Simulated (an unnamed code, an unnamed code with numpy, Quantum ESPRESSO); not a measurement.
# Quantum ESPRESSO and the unnamed code on the carriers of CeO2 (invented, started as CdI2), part 4 of 4

Aim: do two plane-wave programs agree on the gap, masses and deformation potentials of CeO2 (invented, started as CdI2)?

Quantum ESPRESSO 7.5 and the unnamed code; DFT PBE, scalar-relativistic, plane waves, SSSP efficiency pseudopotentials (the session's first sound run).

So far, hole density-of-states mass at 300 K (m_e): step 5 (transport from the interpolated bands, Quantum ESPRESSO) 20.3.

## 9. Bands over the whole zone, the unnamed code

This step: DFT PBE, scalar-relativistic, plane waves, PAW (unnamed code).

Input file input.yaml:

```yaml
crystal:
  lattice:
    - [3.621493131, 3.0e-10, 0.0]
    - [-1.8107465657, 3.1363050509, 0.0]
    - [0.0, 0.0, 5.416138887]
  atoms:
    - { symbol: Ce, position: [0.0, 0.0, 0.0] }
    - { symbol: O, position: [0.3333333333, 0.6666666667, 0.1664338576] }
    - { symbol: O, position: [0.6666666667, 0.3333333333, 0.8335661424] }
kpoints:
  mp_grid: { grid: [9, 9, 6] }
  band_path:
    path:
      - [[0.0, 0.0, 0.0], [0.5, 0.0, 0.0], [0.33333333, 0.33333333, 0.0], [0.0, 0.0, 0.0], [0.0, 0.0, 0.5], [0.5, 0.0, 0.5], [0.33333333, 0.33333333, 0.5], [0.0, 0.0, 0.5]]
      - [[0.5, 0.0, 0.5], [0.5, 0.0, 0.0]]
      - [[0.33333333, 0.33333333, 0.5], [0.33333333, 0.33333333, 0.0]]
    npoints: 8
hamiltonian:
  xc: pbe
scf:
  occupations: { method: gaussian, width: 0.01 }
  n_extra_bands: 9
output:
  eigenvalues: true
  boltztrap: { nscf_kmesh: [18, 18, 10] }
checkpoint:
  read: start.run
  write: ck
  compress: false
  write_wavefunctions: false
  write_every: 100000
```

Run with:

```sh
$ dft run input.yaml --threads 4 --pin off --max-ram 9216MiB --backend cpu --events-out ev --progress --plain --runs-dir out
```

Numbers of over 12 decimals in the logs are rounded to 6 here.

The program printed:

```text
Warning: checkpoint.read: basis.xc_grid differs: saved 2, current 1 (points along each axis for each point of the dense box; where the key is left out runs that use forces, runs that use the stress, dielectric runs by a finite field, finite-displacement phonons, runs of phonons.displacement_patterns under a GGA or a meta-GGA, phonons by method: dfpt, dielectric runs by the response, runs on support functions, runs on [...]
[...]
--- Band table (eV; the first three rows and the last of 62) ---
  k-point 0: bands = [... 8 lower, 2.4809, 3.9547, 4.2261, 4.2261, 6.9077, 7.0913, 7.0913, 7.4235, ... 5 higher]
  k-point 1: bands = [... 8 lower, 2.5469, 3.8792, 4.2227, 4.2227, 6.8985, 7.0922, 7.0922, 7.4235, ... 5 higher]
  k-point 2: bands = [... 8 lower, 2.7066, 3.7006, 4.2154, 4.2154, 6.8814, 7.0939, 7.0939, 7.4235, ... 5 higher]
  k-point 61: bands = [... 8 lower, 3.5688, 3.9716, 3.9716, 4.3073, 7.0889, 7.1050, 7.1050, 7.2591, ... 5 higher]
[key lines of the parts left out:]
SCF converged after 2 iterations
Free energy (F): -7715.083012 eV
Fermi energy:    5.703214 eV
```

Elapsed: 3.5 s, on 4 threads of Arm Neoverse V2, shared host; peak memory 0.44 GiB.

Numbers from this step:

| Quantity | Value |
| --- | --- |
| free energy | -7715.0830 eV |
| energy per atom | -2571.6943 eV |
| gap on the ground-state mesh | 2.341 eV |
| direct gap on the ground-state mesh | 2.501 eV |

The electronic bands at the labelled points (eV, zero at the Fermi level of the run; v1 is the highest filled band, c1 the lowest empty one):

```csv
point,v4,v3,v2,v1,c1,c2,c3,c4
Γ,-3.22,-1.75,-1.48,-1.48,1.20,1.39,1.39,1.72
halfway,-2.77,-2.00,-1.45,-1.45,1.28,1.36,1.47,1.61
M,-1.69,-1.55,-1.37,-1.30,1.31,1.33,1.43,1.44
halfway,-1.75,-1.69,-1.48,-1.42,1.35,1.39,1.43,1.43
K,-2.02,-1.84,-1.84,-1.37,1.40,1.40,1.40,1.56
halfway,-2.80,-1.91,-1.74,-1.24,1.30,1.38,1.47,1.58
Γ,-3.22,-1.75,-1.48,-1.48,1.20,1.39,1.39,1.72
halfway,-3.08,-1.91,-1.48,-1.48,1.19,1.39,1.39,1.72
A,-2.89,-2.12,-1.49,-1.49,1.17,1.39,1.39,1.72
halfway,-2.80,-1.94,-1.46,-1.38,1.26,1.36,1.49,1.61
L,-1.55,-1.44,-1.43,-1.28,1.31,1.33,1.42,1.44
halfway,-1.75,-1.66,-1.42,-1.38,1.35,1.39,1.42,1.44
H,-2.13,-1.73,-1.73,-1.40,1.39,1.40,1.40,1.56
halfway,-2.92,-2.01,-1.47,-1.24,1.28,1.37,1.49,1.58
A,-2.89,-2.12,-1.49,-1.49,1.17,1.39,1.39,1.72
jump to L,-1.55,-1.44,-1.43,-1.28,1.31,1.33,1.42,1.44
halfway,-1.61,-1.51,-1.38,-1.29,1.31,1.33,1.43,1.44
M,-1.69,-1.55,-1.37,-1.30,1.31,1.33,1.43,1.44
jump to H,-2.13,-1.73,-1.73,-1.40,1.39,1.40,1.40,1.56
halfway,-2.09,-1.78,-1.78,-1.38,1.39,1.40,1.40,1.56
K,-2.02,-1.84,-1.84,-1.37,1.40,1.40,1.40,1.56
```

The path shows an indirect gap of 2.34 eV (valence top between H and A, conduction bottom at A). The least direct gap is 2.49 eV.

## 10. Effective masses, the unnamed code

input.yaml, the sections that differ from step 9:

```yaml
kpoints:
  mp_grid: { grid: [9, 9, 6] }
output:
  eigenvalues: true
  eigenstates:
    kpoints:
      - [0.0, 0.0, -0.5]
      - [0.004611028, -0.002305514, -0.5]
      - [0.0, 0.003993268, -0.5]
      - [0.0, 0.0, -0.493103958]
      - [0.003260489, 0.001193422, -0.5]
      - [0.003260489, -0.004453911, -0.5]
      - [0.003260489, -0.001630245, -0.495123762]
      - [0.003260489, -0.001630245, -0.504876238]
      [... 151 more points cut here ...]
# crystal, hamiltonian, scf, checkpoint: as in step 9
```

The program printed:

```text
[...]
Crystal: 3 atoms, lattice volume = 61.517 Å³
Basis set: ecut = 420 eV, 1183 PW (Γ)
Bands: 21, of which v1, the nominal top of the filled ones, is band 12 counted from 1 (11 counted from 0)
Symmetry: 12 space group operations
[...]
k-points: 62 of 486
[...]
--- Band table (eV; the first three rows and the last of 62) ---
  k-point 0: bands = [... 8 lower, 2.4809, 3.9547, 4.2261, 4.2261, 6.9077, 7.0913, 7.0913, 7.4235, ... 5 higher]
  k-point 1: bands = [... 8 lower, 2.5469, 3.8792, 4.2227, 4.2227, 6.8985, 7.0922, 7.0922, 7.4235, ... 5 higher]
  k-point 2: bands = [... 8 lower, 2.7066, 3.7006, 4.2154, 4.2154, 6.8814, 7.0939, 7.0939, 7.4235, ... 5 higher]
  k-point 61: bands = [... 8 lower, 3.5688, 3.9716, 3.9716, 4.3073, 7.0889, 7.1050, 7.1050, 7.2591, ... 5 higher]
[key lines of the parts left out:]
SCF converged after 2 iterations
Free energy (F): -7715.083012 eV
Fermi energy:    5.703214 eV
```

Wall time 2.1 s (4 threads); peak memory 0.37 GiB.

This step gave:

* gap: 2.339 eV
* least direct gap at the extrema: 2.495 eV

Principal masses from central differences at 0.008 and 0.03 1/Å; none where several bands meet, where no mass tensor could be fitted or where the gap at the point is too small for a parabola. Band extrema:

```csv
band,point,k1,k2,k3,valleys in the zone,degeneracy,E - E_VBM (eV),direct gap there (eV),m1 (m_e),m2 (m_e),m3 (m_e),DOS mass of one valley (m_e),conductivity mass (m_e),non-parabolicity (1/eV)
conduction,A,0,0,-0.5,1,1,2.339,2.662,9.28,9.28,17,11.4,10.9,-
conduction,M,0,-0.5,0,3,1,2.477,2.612,-,-,-,-,-,-
valence,"(0.22,0.22,-0.5)",0.2158,0.2158,-0.5,6,1,0,2.495,1.35,10.1,19.8,6.47,3.37,-
```

Cartesian directions of the cell. Directional masses, by row:

```csv
band,point,branch from the edge,offset from the edge (eV),m along 100 (m_e),m along 010 (m_e),m along 001 (m_e),m along 110 (m_e),m along 101 (m_e),m along 011 (m_e),m along 111 (m_e)
conduction,A,1,0,9.28,9.28,17,9.28,12,12,10.9
conduction,M,1,0,3.28,9.61,-,4.95,6.35,16.6,7.1
conduction,M,2,0.0228,13.8,4.71,-,6.87,25,8.98,10
valence,"(0.22,0.22,-0.5)",1,0,4.36,1.76,10.4,1.43,5.86,3.06,1.99
```

The refined gap is 2.339 eV, within a few meV of the value on the ground-state mesh. Spin–orbit coupling is left out, and with these heavy atoms it can move the edges and change the masses.

## 11. Transport from the interpolated bands, the unnamed code

This step: DFT PBE, scalar-relativistic, plane waves, PAW (unnamed code with numpy post-processing).

Numbers from this step:

* hole density-of-states mass at 300 K: 20.1 m_e, all valleys
* electron density-of-states mass at 300 K: 13.6 m_e, all valleys; rough where light
* gap used: 2.339 eV

Mean of the diagonal. Table of Seebeck coefficient by n-type doping:

```csv
n-type doping (cm^-3),300 K (μV/K),600 K (μV/K),900 K (μV/K)
1.0e17,-987,-1086,-1136
1.0e18,-789,-888,-958
3.0e18,-694,-793,-864
1.0e19,-590,-690,-760
3.0e19,-496,-595,-666
1.0e20,-392,-491,-562
3.0e20,-298,-397,-468
1.0e21,-197,-295,-365
```

Mean of the diagonal. Table of Seebeck coefficient by p-type doping:

```csv
p-type doping (cm^-3),300 K (μV/K),600 K (μV/K),900 K (μV/K)
1.0e17,1045,1094,1126
1.0e18,847,895,928
3.0e18,752,800,833
1.0e19,648,697,729
3.0e19,554,602,634
1.0e20,450,498,531
3.0e20,356,403,436
1.0e21,252,299,332
```

Settings: bands on 18×18×10 points, 1869 star functions (5 a point), sums on 96×96×55; no shift of the gap.

The thermal density-of-states mass of electrons, 14 mₑ, differs from 11 mₑ from the curvature and the valley count: higher valleys or non-parabolic bands add states within kT.

## 12. Deformation potentials, the unnamed code

Numbers from this step:

```yaml
modulus_for_uniform_scaling_voigt: 66.5 GPa
conduction_volume_potential: -1.657 eV, from the electrostatic potential at the nuclei
valence_volume_potential: 1.236 eV, from the electrostatic potential at the nuclei
longitudinal_constants: 207.8, 207.8, 2.6 GPa, along x, y and z of the run's Cartesian frame, ions relaxed
effective_acoustic_potentials: 1.78, 1.58 eV, electrons and holes, as the scattering model takes them: the volume part, with a shear part where a uniaxial potential or b and d were obtained; below cubic symmetry the r.m.s. over the strain directions that were run, each counted once
bulk_modulus: 2.6 GPa
volume_deformation_potential_of_the_gap: -2.893 eV, dE_gap/dlnV
```

Central differences at +-0.005; hydro per unit volume strain; mean over a degenerate set; potential at the nuclei: smooth potential under a Gaussian of 0.2 Å, mean over atoms; neither reference gives absolute potentials. Deformation, by row:

```csv
strain,band,point,kx (Å⁻¹),ky (Å⁻¹),kz (Å⁻¹),"dE/d(strain), from the electrostatic potential at the nuclei (eV)",the same from the deepest semicore band (eV),lowest branch less the mean (eV),highest branch less the mean (eV)
hydro,conduction,A,0,0,-0.58,-1.657,-,-,-
hydro,conduction,M,-0.867,0.501,0,-1.82,-,-,-
hydro,valence,"(0.22,0.22,-0.5)",-0.749,0,-0.58,1.236,-,-,-
xx,conduction,A,0,0,-0.58,-2.52,-,-,-
xx,conduction,M,-0.867,0.501,0,-2.511,-,-,-
xx,conduction,M,0,-1.002,0,-3.226,-,-,-
xx,valence,"(0.22,0.22,-0.5)",-0.749,0,-0.58,0.573,-,-,-
xx,valence,"(0.22,0.22,-0.5)",-0.374,-0.649,-0.58,2.691,-,-,-
zz,conduction,A,0,0,-0.58,0.073,-,-,-
zz,conduction,M,-0.867,0.501,0,0.033,-,-,-
zz,valence,"(0.22,0.22,-0.5)",-0.749,0,-0.58,-0.25,-,-,-
```

One per cent more volume, by uniform scaling, moves the gap of 2.34 eV by -29 meV.

## 13. Zone-centre phonons and dielectric response, the unnamed code

Phonons follow from the second derivative of the energy, found here by linear response.

This step: DFT PBE, scalar-relativistic, plane waves, PAW (unnamed code).

input.yaml, the sections that differ from step 10:

```yaml
scf:
  occupations: { method: fixed }
output:
  eigenvalues: true
phonons:
  method: dfpt
  dielectric: true
  rigid_motions: translations
# crystal, kpoints, hamiltonian: as in step 10
# checkpoint: removed
```

The program printed:

```text
[...]
Crystal: 3 atoms, lattice volume = 61.517 Å³
Basis set: ecut = 420 eV, 1183 PW (Γ), exchange–correlation on 50×50×80 points (8 copies of the dense FFT grid, shifted against one another)
Bands: 16, of which v1, the nominal top of the filled ones, is band 12 counted from 1 (11 counted from 0)
Symmetry: 12 space group operations
k-points: 140 of 486 (irreducible under 2 space group operations, time reversal used)
[...]
optical modes at Γ + LO–TO along q̂ = [1.0000, 0.0000, 0.0000]:
      ω (cm⁻¹)  modes    IR ((D/Å)²/amu)
[...]
optical modes at Γ + LO–TO along q̂ = [0.0000, 1.0000, 0.0000]:
      ω (cm⁻¹)  modes    IR ((D/Å)²/amu)
[...]
optical modes at Γ + LO–TO along q̂ = [0.0000, 0.0000, 1.0000]:
      ω (cm⁻¹)  modes    IR ((D/Å)²/amu)
        269.72      2            74.4319
        323.84      2             0.0000
        409.03      1             2.9413
        424.20      1             0.0000
[key lines of the parts left out:]
SCF converged after 11 iterations
Free energy (F): -7715.082924 eV
Fermi energy:    4.532782 eV
```

The job ended after 48 s (4 threads; peak memory 1 GiB; 3.1 min of CPU time).

This step gave:

| Item | Value |
| --- | --- |
| free energy | -7715.0829 eV |
| VBM k | 0.2222, 0.2222, -0.5 |
| CBM k | 0, 0, -0.5 |
| point group | -3m |

ε∞:

```
5.75 0.00 0.00
0.00 5.75 0.00
0.00 0.00 2.23
```

ε₀ (ions relaxed, fixed cell):

```
23.49  0.00  0.00
 0.00 23.49  0.00
 0.00  0.00  3.07
```

Born charge (rows field, columns displacement) (e), principal values of the symmetric part by kind of site:

```csv
atom,atoms with these values,low,middle,high,mean
Ce1,1,1.82,6.48,6.48,4.93
O2,2,-3.24,-3.24,-0.91,-2.46
```

In full for Ce1:

```
6.48 0.00 0.00
0.00 6.48 0.00
0.00 0.00 1.82
```

The ions raise the dielectric constant from 4.58 to 16.7, as means over the axes. At Γ itself the modes leave out the LO-TO term; with it the longitudinal polar modes lie above their transverse partners.

## 14. Results

```json
{
  "gap": "2.30 (Quantum ESPRESSO), 2.34 (unnamed code) eV",
  "electron conductivity mass": "11.3 (Quantum ESPRESSO), 10.9 (unnamed code) mₑ",
  "Seebeck, n-type 1e19 cm⁻³, 300 K": "-592 (Quantum ESPRESSO), -590 (unnamed code) µV/K",
  "Seebeck, p-type 1e19 cm⁻³, 300 K": "649 (Quantum ESPRESSO), 649 (unnamed code) µV/K",
  "volume deformation potential of the gap": "-2.79 (Quantum ESPRESSO), -2.89 (unnamed code) eV",
  "ε∞": "4.61 (Quantum ESPRESSO), 4.58 (unnamed code)",
  "static dielectric constant": "16.0 (Quantum ESPRESSO), 16.7 (unnamed code)"
}
```

**Reading.** The gaps differ by 42 meV. Among the quantities of the table that exceed 0.2 in their units, and the masses, the largest relative difference is in the static dielectric constant (4 %), and the median over these 7 is 1.7 %. The programs use different potentials, which explains part of the differences. The dielectric responses stand on different k-meshes in the two programs, which bears on ε∞ and the Born charges. Potentials of a single edge depend on each program's reference level, so only differences of edges are ranked here. The runs shown took, of CPU time, 3.4 min in the unnamed code, on shared hosts. The structure was relaxed in Quantum ESPRESSO beforehand. The strained runs behind the potentials are not shown. Semilocal functionals usually give gaps that are too small, and light masses that are too light along with them. Spin–orbit coupling is left out, which can shift and split bands of the heavier elements. The run has no spin, although the cell holds d or f elements that can carry moments. The structure was built on a prototype and is not known to exist; its stability against other structures was not tested. A valley off the symmetry points is so flat that its masses mean little at room temperature. Heavy hole masses rest on level differences of a few meV, which the changing plane-wave count disturbs at this cutoff; they can be off by a quarter.

[Launcher and loader lines and one remark on files are left out of these logs.]

[Logs are printed without paths, hosts, clocks, repeated set-up lines and the standing remarks that a program may print on its own settings, such as how far it seeks lower states.]

[Hosts, paths, dates, database ids (printed as entryN), source tags and the programs' standing remarks are cut or masked in the printed files.]
